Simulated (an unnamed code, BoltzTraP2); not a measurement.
## Carriers in Cu3SeCl (invented, antiperovskite type)

Aim: where do the bands of Cu3SeCl (invented, antiperovskite type) have their extrema, how heavy are electrons and holes, and what Seebeck coefficient follows?

Main program and level: unnamed code; DFT PBEsol, scalar-relativistic, plane waves, PAW.

## (1) Set-up

The structure is cubic, space group Pm-3m (No. 221). The conventional cell has a = 5.500 Å, b = 5.500 Å, c = 5.500 Å, α = 90.00°, β = 90.00°, γ = 90.00°. Nearest to Cl lie 12 Cu at 3.89 Å. Nearest to Se lie 6 Cu at 2.75 Å. Nearest to Cu lie 2 Se at 2.75 Å. Farther neighbours and most contacts between anions are not listed.

Coordinates:

```cif
data_structure
_symmetry_space_group_name_H-M 'P 1'
_symmetry_Int_Tables_number 1
_cell_length_a 5.5000
_cell_length_b 5.5000
_cell_length_c 5.5000
_cell_angle_alpha 90.000
_cell_angle_beta 90.000
_cell_angle_gamma 90.000
_cell_volume 166.38
loop_
_atom_site_label
_atom_site_type_symbol
_atom_site_fract_x
_atom_site_fract_y
_atom_site_fract_z
_atom_site_occupancy
Cl1 Cl 0.00000 0.00000 0.00000 1
Se2 Se 0.50000 0.50000 0.50000 1
Cu3 Cu 0.50000 0.50000 0.00000 1
Cu4 Cu 0.50000 0.00000 0.50000 1
Cu5 Cu 0.00000 0.50000 0.50000 1
```

## (2) A first look on a coarse mesh

A cheap first run: it tells metal from semiconductor and sets the mesh and the occupations of what follows.

Input file input.yaml:

```yaml
crystal:
  lattice:
    - [5.5, 0.0, 0.0]
    - [0.0, 5.5, 0.0]
    - [0.0, 0.0, 5.5]
  atoms:
    - { symbol: Cl, position: [0.0, 0.0, 0.0] }
    - { symbol: Se, position: [0.5, 0.5, 0.5] }
    - { symbol: Cu, position: [0.5, 0.5, 0.0] }
    - { symbol: Cu, position: [0.5, 0.0, 0.5] }
    - { symbol: Cu, position: [0.0, 0.5, 0.5] }
kpoints:
  mp_grid: { grid: [4, 4, 4] }
hamiltonian:
  xc: pbesol
scf:
  occupations: { method: gaussian, width: 0.1 }
output:
  forces: true
  stress: true
  eigenvalues: true
```

The run is started by

```console
dft run input.yaml --threads 4 --pin off --max-ram 9216MiB --backend cpu --events-out ev --progress --plain --runs-dir out
```

Numbers of over 12 decimals in the logs are rounded to 6 here.

What it wrote:

```text
Engine: dft, x86_64-unknown-linux-gnu
Pseudopotentials: kind: paw
Pseudopotential: Cl, paw, valence charge 7, recommended cutoff 420 eV (normal), Cl.paw
Pseudopotential: Se, paw, valence charge 16, recommended cutoff 420 eV (normal), Se.paw
Pseudopotential: Cu, paw, valence charge 19, recommended cutoff 420 eV (normal), Cu.paw
Functional definition: PBEsol
  exchange = pbesol_x
  correlation = pbesol_c
Crystal: 5 atoms, lattice volume = 166.375 Å³
Basis set: ecut = 420 eV, 3239 PW (Γ), exchange–correlation on 80×80×80 points (8 copies of the dense FFT grid, shifted against one another)
Bands: 48, of which v1, the nominal top of the filled ones, is band 40 counted from 1 (39 counted from 0)
Symmetry: 48 space group operations
Space group: Pm-3m (ITA 221), of the structure as read, at distance tolerance 5.5e-5 Å
k-points: 10 of 64
Non-local potential: Cl, projectors of the file, l = 0: 2, l = 1: 2, l = 2: 2
Non-local potential: Se, projectors of the file, l = 0: 2, l = 1: 2, l = 2: 3, l = 3: 1
Non-local potential: Cu, projectors of the file, l = 0: 3, l = 1: 2, l = 2: 3, l = 3: 1
PAW form: soft (Blöchl's): semilocal exchange-correlation on the pseudo side does not see the compensation charge
PAW frozen core: Cl, regenerated for the run's functional, and the local potential with it (the file was generated under x = pbe(κ = 0.804, μ = 0.219515), c = pbe(β = 0.066725))
PAW frozen core: Se, regenerated for the run's functional, and the local potential with it (the file was generated under x = pbe(κ = 0.804, μ = 0.219515), c = pbe(β = 0.066725))
PAW frozen core: Cu, regenerated for the run's functional, and the local potential with it (the file was generated under x = pbe(κ = 0.804, μ = 0.219515), c = pbe(β = 0.066725))
PAW one-centre angular grid: Cl, 110 points (default); XC on 64 Gauss nodes
PAW one-centre angular grid: Se, 590 points (default); XC on 64 Gauss nodes
PAW one-centre angular grid: Cu, 590 points (default); XC on 64 Gauss nodes
Initial density: superposition of atomic densities (neutral atoms: chi_scale 0, normalization atom), corrected by the library's trained network
Initial wavefunctions: pseudopotential atomic-orbital guess
Functional: x = pbesol(κ = 0.804, μ = 0.123457), c = pbesol(β = 0.046)
SCF iter   1: F=—  HF=-26246.606061 eV  |F-HF|=—  |Δ(HF+E_count)|=         —  Δρ=6.17e-3  dr2=8.62e-2  ethr=1.77e-3  ⟨swp⟩=7.2  Hψ=1819  notcnv=0  defer=2
preconditioner: auto → Resta (q_TF=auto, 2.415 Å⁻¹)  ε∞=10.7  [insulator: Δε(μ)=0.737 eV  Ē_g=6.265 eV  σ=0.100 eV  W_gap=0.89  n_scr=32 (ndim 8)  ℏωp=19.5 eV  f_vac=0.260  D(μ)=0.90/eV (n_scr^D=0)  ε∞_Penn≈10.7]
SCF iter   2: F=—  HF=-26246.588663 eV  |F-HF|=—  |Δ(HF+E_count)|=   1.74e-2  Δρ=2.78e-3  dr2=1.68e-2  ethr=1.08e-4  ⟨swp⟩=2.1  Hψ=759  notcnv=0  defer=3
SCF iter   3: F=—  HF=-26246.586892 eV  |F-HF|=—  |Δ(HF+E_count)|=   1.77e-3  Δρ=2.91e-3  dr2=7.47e-3  ethr=2.10e-5  ⟨swp⟩=2.2  Hψ=694  notcnv=0  defer=1
automatic band count: iteration 3 solves 47 bands in place of 48: the levels show a gap, and the empty bands left out lie too high to hold charge; the band table lists the bands solved (type scf.n_extra_bands for more)
SCF iter   4: F=—  HF=-26246.585167 eV  |F-HF|=—  |Δ(HF+E_count)|=   1.73e-3  Δρ=5.68e-4  dr2=6.08e-4  ethr=9.34e-6  ⟨swp⟩=2.0  Hψ=631  notcnv=0  defer=1
SCF iter   5: F=—  HF=-26246.585251 eV  |F-HF|=—  |Δ(HF+E_count)|=   8.40e-5  Δρ=1.27e-4  dr2=4.72e-5  ethr=7.60e-7  ⟨swp⟩=2.0  Hψ=620  notcnv=0  defer=1
SCF iter   6: F=—  HF=-26246.585317 eV  |F-HF|=—  |Δ(HF+E_count)|=   6.67e-5  Δρ=4.67e-5  dr2=5.13e-6  ethr=5.89e-8  ⟨swp⟩=2.0  Hψ=699  notcnv=0  defer=1
SCF iter   7: F=—  HF=-26246.585325 eV  |F-HF|=—  |Δ(HF+E_count)|=   7.86e-6  Δρ=1.98e-5  dr2=9.68e-7  ethr=6.41e-9  ⟨swp⟩=2.0  Hψ=723  notcnv=0  defer=1
SCF iter   8: F=—  HF=-26246.585327 eV  |F-HF|=—  |Δ(HF+E_count)|=   2.08e-6  Δρ=6.43e-6  dr2=1.23e-7  ethr=1.21e-9  ⟨swp⟩=2.0  Hψ=738  notcnv=0  defer=1
SCF iter   9: F=-26246.585328 eV  HF=-26246.585328 eV  |F-HF|=1.43e-8  |Δ(HF+E_count)|=   1.41e-7  Δρ=2.02e-6  dr2=1.66e-8  ethr=1.25e-10  ⟨swp⟩=8.3  Hψ=1709  notcnv=0
SCF 1 converged in 9 iterations: F = -26246.585328 eV  dr2 = 1.66e-8
  greatest PAW one-centre occupation: 1.000 electrons in one spin orbital (limit 2), on the Cu atom at site 4 (counted from 0), in its partial waves of l = 1
SCF converged after 9 iterations
Free energy (F): -26246.585328 eV
Harris-Foulkes:  -26246.585328 eV  (|F-HF|=1.43e-8)
Internal energy: -26246.581183 eV  (E = F + TS)
E sigma→0 (E₀):  -26246.583255 eV
Entropy (-TS):   -0.004145 eV (-0.829 meV/atom)
Fermi energy:    2.169914 eV
--- Per-component energies (eV) ---
  E_band       = -2276.814425
  E_kinetic    = 1167.300603
  E_local      = -22277.008270  (includes V_loc(G=0)·N_el)
  E_nonlocal   = 680.924858
  E_hartree    = 9966.484356
  E_xc         = -455.034712
  E_vxc        = -537.107937  (∫ρ·V_xc dr)
  E_paw        = -7451.236264  (= ΣΔE_a)
  E_vpaw       = -1243.898271  (= ΣTr[D̂ρ^β])
  E_aug_tail   = 0.000339  (compensation charges beyond the density's cutoff)
  E_ewald      = -7879.717582
  E_core_change = 1.705489  (= ΣΔE_core)
  E_smearing   = -0.004145  (= −TS)
  E_closure    = 0.000000  (closes the sum)
  Σ components = -26246.585328   (vs F -26246.585328, Δ=0.00e0)
--- Forces (eV/Å), atoms counted from 1 ---
  atom   1  Cl    -0.00000000    -0.00000000    -0.00000000
  atom   2  Se     0.00000000    -0.00000000    -0.00000000
  atom   3  Cu     0.00000000    -0.00000000     0.00000000
  atom   4  Cu     0.00000000    -0.00000000     0.00000000
  atom   5  Cu     0.00000000     0.00000000     0.00000000
  max |Σ_I F_I| component: 4.35e-28 eV/Å
--- Stress (GPa, compression-positive) ---
       -9.547461       0.000000       0.000000
        0.000000      -9.547461       0.000000
        0.000000       0.000000      -9.547461
  P = ⅓ Tr σ = -9.5475 GPa (-95.475 kbar)
--- Band table (eV; the first three rows and the last of 10) ---
  k-point 0: bands = [... 36 lower, 1.5549, 1.5549, 1.5549, 1.6145, 2.1380, 3.5668, 3.5668, 8.5216, ... 3 higher]
  k-point 1: bands = [... 36 lower, 1.5834, 1.5931, 1.6307, 1.6307, 2.8392, 3.6373, 4.3957, 7.9367, ... 3 higher]
  k-point 2: bands = [... 36 lower, 1.6316, 1.6316, 1.7000, 1.7000, 3.2453, 3.7189, 5.6715, 7.5108, ... 3 higher]
  k-point 9: bands = [... 36 lower, 1.5804, 1.9440, 1.9440, 1.9440, 5.8524, 5.8524, 5.8524, 6.2721, ... 3 higher]
```

It took 1.7 s on 4 threads of Intel Xeon Platinum 8375C at 2.90GHz (Ice Lake), shared host; peak memory 0.58 GiB; 5.5 s of CPU time.

In the SCF lines HF is the Harris–Foulkes energy and dr2 the Hartree energy of the density residual, in eV; the loop may stop once dr2 is under the threshold and the program's other checks hold. Hψ counts applications of the Hamiltonian.

This step gave:

| Property | Result |
| --- | --- |
| free energy | -26246.5853 eV |
| energy at zero smearing | -26246.5833 eV |
| smearing term TS | 0.004145 eV |
| pressure | -9.547 GPa |
| energy per atom | -5249.3167 eV |
| volume per atom | 33.28 Å³ |
| gap on the ground-state mesh | 0.07207 eV, by band count; the smearing spans it, so the run counts as metallic |

The cell starts stretched (-9.5 GPa), and the mesh shows a gap of 0.07 eV.

## (3) Rough relaxation

The start is far from rest, so a rough relaxation on the coarse mesh comes first.

input.yaml, as its differences from that of step 2:

```diff
@@ -21 +21,6 @@
   eigenvalues: true
+relax:
+  adjacent_minimum: "off"
+  f_tol: 0.05
+  max_steps: 80
+  cell: { stress_tol: 0.5 }
```

What it wrote:

```text
[...]
Crystal: 5 atoms, lattice volume = 166.375 Å³
Basis set: ecut = 420 eV, 3239 PW (Γ), exchange–correlation on 80×80×80 points (8 copies of the dense FFT grid, shifted against one another)
Bands: 48, of which v1, the nominal top of the filled ones, is band 40 counted from 1 (39 counted from 0)
Symmetry: 48 space group operations
[...]
k-points: 10 of 64
[...]
SCF iter   1: F=—  HF=-26246.606061 eV  |F-HF|=—  |Δ(HF+E_count)|=         —  Δρ=6.17e-3  dr2=8.62e-2  ethr=1.77e-3  ⟨swp⟩=7.2  Hψ=1819  notcnv=0  defer=2
[...]
SCF iter   9: F=-26246.585328 eV  HF=-26246.585328 eV  |F-HF|=1.45e-8  |Δ(HF+E_count)|=   1.44e-7  Δρ=2.01e-6  dr2=1.68e-8  ethr=1.25e-10  ⟨swp⟩=9.2  Hψ=1791  notcnv=0
SCF 1 converged in 9 iterations: F = -26246.585328 eV  dr2 = 1.68e-8
[...]
relax step   1: F+E_penalty+E_count = -26246.58532756 eV  Δ(F+E_penalty+E_count) = +0.000e0 eV  max|allowed force component| = 8.370e-29 eV/Å  Δτ_max = 0.0000 Å  P = -9.547 GPa  Ω = 166.375 Å³  (9 SCF iters, dr2 threshold 1.00e-7 eV, accepted)
Crystal: 5 atoms, lattice volume = 143.210 Å³
Basis set: ecut = 420 eV, 2801 PW (Γ), exchange–correlation on 80×80×80 points (8 copies of the dense FFT grid, shifted against one another)
[...]
iter 1 solved again at ethr=9.06e-5 eV; its pass at ethr=3.10e-3 eV (dr2=7.25e-2 eV) is discarded
[...]
SCF iter   8: F=-26248.036344 eV  HF=-26248.036343 eV  |F-HF|=3.17e-7  |Δ(HF+E_count)|=   1.43e-7  Δρ=2.08e-5  dr2=4.28e-7  ethr=6.25e-10  ⟨swp⟩=7.6  Hψ=1968  notcnv=0
SCF 2 converged in 8 iterations: F = -26248.036344 eV  dr2 = 4.28e-7
[...]
relax step   2: F+E_penalty+E_count = -26248.03634365 eV  Δ(F+E_penalty+E_count) = -1.451e0 eV  max|allowed force component| = 1.010e-28 eV/Å  Δτ_max = 0.0000 Å  P = -10.324 GPa  Ω = 143.210 Å³  energy of the carried Pulay correction = +5.194e-3 eV  (8 SCF iters, dr2 threshold 5.00e-7 eV, accepted)
Crystal: 5 atoms, lattice volume = 122.301 Å³
Basis set: ecut = 420 eV, 2373 PW (Γ), exchange–correlation on 80×80×80 points (8 copies of the dense FFT grid, shifted against one another)
[...]
SCF iter   9: F=-26249.369017 eV  HF=-26249.369017 eV  |F-HF|=1.61e-8  |Δ(HF+E_count)|=   1.16e-7  Δρ=6.62e-6  dr2=4.19e-8  ethr=6.25e-10  ⟨swp⟩=7.7  Hψ=1948  notcnv=0
SCF 3 converged in 9 iterations: F = -26249.369017 eV  dr2 = 4.19e-8
relax step   3: F+E_penalty+E_count = -26249.36901740 eV  Δ(F+E_penalty+E_count) = -1.333e0 eV  max|allowed force component| = 2.209e-29 eV/Å  Δτ_max = 0.0000 Å  P = -9.646 GPa  Ω = 122.301 Å³  energy of the carried Pulay correction = +1.060e-2 eV  (9 SCF iters, dr2 threshold 5.00e-7 eV, accepted)
[...]
relax step   4: F+E_penalty+E_count = -26250.31725679 eV  Δ(F+E_penalty+E_count) = -9.482e-1 eV  max|allowed force component| = 3.875e-29 eV/Å  Δτ_max = 0.0000 Å  P = -5.544 GPa  Ω = 103.533 Å³  energy of the carried Pulay correction = +1.617e-2 eV  (8 SCF iters, dr2 threshold 5.00e-7 eV, accepted)
[...]
relax step   5: F+E_penalty+E_count = -26250.39319419 eV  Δ(F+E_penalty+E_count) = -7.594e-2 eV  max|allowed force component| = 1.419e-29 eV/Å  Δτ_max = 0.0000 Å  P = +6.262 GPa  Ω = 86.791 Å³  energy of the carried Pulay correction = +2.181e-2 eV  (9 SCF iters, dr2 threshold 5.00e-7 eV, accepted)
[...]
relax step   6: F+E_penalty+E_count = -26250.50753498 eV  Δ(F+E_penalty+E_count) = -1.143e-1 eV  max|allowed force component| = 3.336e-29 eV/Å  Δτ_max = 0.0000 Å  P = -1.026 GPa  Ω = 94.934 Å³  energy of the carried Pulay correction = +1.898e-2 eV  (8 SCF iters, dr2 threshold 5.00e-7 eV, accepted)
[...]
relax step   7: F+E_penalty+E_count = -26250.51265648 eV  Δ(F+E_penalty+E_count) = -5.121e-3 eV  max|allowed force component| = 1.246e-29 eV/Å  Δτ_max = 0.0000 Å  P = -0.040 GPa  Ω = 93.554 Å³  energy of the carried Pulay correction = +1.945e-2 eV  (6 SCF iters, dr2 threshold 5.00e-7 eV, accepted)
Basis set: ecut = 420 eV, 1839 PW (Γ), exchange–correlation on 64×64×64 points (8 copies of the dense FFT grid, shifted against one another)
[...]
SCF iter   7: F=-26250.502286 eV  HF=-26250.502286 eV  |F-HF|=4.62e-10  |Δ(HF+E_count)|=   1.66e-8  Δρ=8.21e-7  dr2=7.33e-10  ethr=6.25e-12  ⟨swp⟩=4.0  Hψ=1584  notcnv=0
SCF 8 converged in 7 iterations: F = -26250.502286 eV  dr2 = 7.33e-10
relax step   8: F+E_penalty+E_count = -26250.50228625 eV  Δ(F+E_penalty+E_count) = +1.037e-2 eV  max|allowed force component| = 3.734e-29 eV/Å  Δτ_max = 0.0000 Å  P = -0.089 GPa  Ω = 93.554 Å³  stress off target by 8.86e-2 GPa  SCF on the basis re-selected at this cell (its energy is not comparable with the rows above)  (7 SCF iters)
basis re-selected at this cell: Δ(F+E_penalty+E_count) = +1.037e-2 eV, ΔP = -0.049 GPa vs the last step (what re-selecting the basis moved, of the pressure what is left beyond the Pulay correction that the steps carried, after the strain that the cell walked since its last selection, with what the two solves' SCF thresholds leave and, on support functions, any second-order correction that the steps lacked; it is no measure of the basis error at this ecutwfc). The dense FFT grid was sized anew with the basis: this SCF ran on 32×32×32 points, the steps before it on 40×40×40, so part of this shift can come from that change (see relax.cell in the input reference). [rest of the remark cut]
SCF converged after 7 iterations
Free energy (F): -26250.502286 eV
[...]
Internal energy: -26250.502286 eV  (E = F + TS)
E sigma→0 (E₀):  -26250.502286 eV
Fermi energy:    9.310082 eV
[...]
--- Stress (GPa, compression-positive) ---
       -0.088618       0.000000      -0.000000
        0.000000      -0.088618       0.000000
       -0.000000       0.000000      -0.088618
  P = ⅓ Tr σ = -0.0886 GPa (-0.886 kbar)
--- Band table (eV; the first three rows and the last of 10) ---
  k-point 0: bands = [... 36 lower, 7.2603, 7.2603, 7.2603, 7.4666, 10.0675, 10.5671, 10.5671, 16.9538, ... 4 higher]
  k-point 1: bands = [... 36 lower, 7.3984, 7.4518, 7.4518, 7.4840, 10.7684, 10.7977, 12.0582, 14.8679, ... 4 higher]
  k-point 2: bands = [... 36 lower, 7.5279, 7.6144, 7.6144, 7.6745, 11.0831, 11.4095, 13.6262, 14.1581, ... 4 higher]
  k-point 9: bands = [... 36 lower, 7.3545, 8.1941, 8.1941, 8.1941, 12.4638, 12.4638, 12.4638, 15.7647, ... 4 higher]
--- Relaxed structure (7 steps of the walk, 7 accepted, 1 SCFs on fresh bases) ---
  F+E_penalty+E_count = -26250.50228625 eV   max|allowed force component| = 3.734e-29 eV/Å   (the final SCF, on the basis selected at the relaxed cell)
  cell:  # Å, volume = 93.5538 Å³
    - [4.539630, 0, 0]
    - [0, 4.539630, 0]
    - [0, 0, 4.539630]
  atoms:
    - { symbol: Cl, position: [0, 0, 0] }
    - { symbol: Se, position: [0.5, 0.5, 0.500000] }
    - { symbol: Cu, position: [0.5, 0.5, 0] }
    - { symbol: Cu, position: [0.5, 0, 0.500000] }
    - { symbol: Cu, position: [0, 0.5, 0.500000] }
```

Run time: 14 s. Hardware: 4 threads; peak memory 0.61 GiB; 47 s of CPU time.

The steps of the relaxation:

```csv
step,energy less that of the first step (eV),largest force component (eV/Å),pressure (GPa),volume (Å³)
1,0.0000,0.0000,-9.55,166.38
2,-1.4510,0.0000,-10.32,143.21
3,-2.7837,0.0000,-9.65,122.30
4,-3.7319,0.0000,-5.54,103.53
5,-3.8079,0.0000,6.26,86.79
6,-3.9222,0.0000,-1.03,94.93
7,-3.9273,0.0000,-0.04,93.55
8*,-3.9170,0.0000,-0.09,93.55
```

Relaxation steps marked * repeat the geometry before them on a plane-wave basis chosen anew for their cell, so energy and pressure can jump there.

Forces are held to the 48 operations that the run works with; a distortion that breaks them can't arise in this run.

```
     cell as run  before  after   change
           a (Å)   5.500  4.540  -17.5 %
           b (Å)   5.500  4.540  -17.5 %
           c (Å)   5.500  4.540  -17.5 %
volume (Å³/atom)   33.28  18.71  -43.8 %
```

The relaxed structure:

```cif
data_structure
_symmetry_space_group_name_H-M 'P 1'
_symmetry_Int_Tables_number 1
_cell_length_a 4.5396
_cell_length_b 4.5396
_cell_length_c 4.5396
_cell_angle_alpha 90.000
_cell_angle_beta 90.000
_cell_angle_gamma 90.000
_cell_volume 93.55
loop_
_atom_site_label
_atom_site_type_symbol
_atom_site_fract_x
_atom_site_fract_y
_atom_site_fract_z
_atom_site_occupancy
Cl1 Cl 0.00000 0.00000 0.00000 1
Se2 Se 0.50000 0.50000 0.50000 1
Cu3 Cu 0.50000 0.50000 0.00000 1
Cu4 Cu 0.50000 0.00000 0.50000 1
Cu5 Cu 0.00000 0.50000 0.50000 1
```

This step gave:

```yaml
free_energy: -26250.5023 eV
pressure: -0.08862 GPa
energy_per_atom: -5250.1005 eV
volume_per_atom: 18.71 Å³
vbm_k: 0, -0.5, -0.5
cbm_k: 0, -0.5, -0.5
gap_on_the_ground_state_mesh: 1.508 eV
direct_gap_on_the_ground_state_mesh: 1.508 eV
```

The relaxation ends with a pressure of -0.09 GPa.

[end of part 1 of 3]

[Launcher and loader lines and one remark on files are left out of these logs.]

[Logs are printed without paths, hosts, clocks, repeated set-up lines and the standing remarks that a program may print on its own settings, such as how far it seeks lower states.]

[Hosts, paths, dates, database ids (printed as entryN), source tags and the programs' standing remarks are cut or masked in the printed files.]
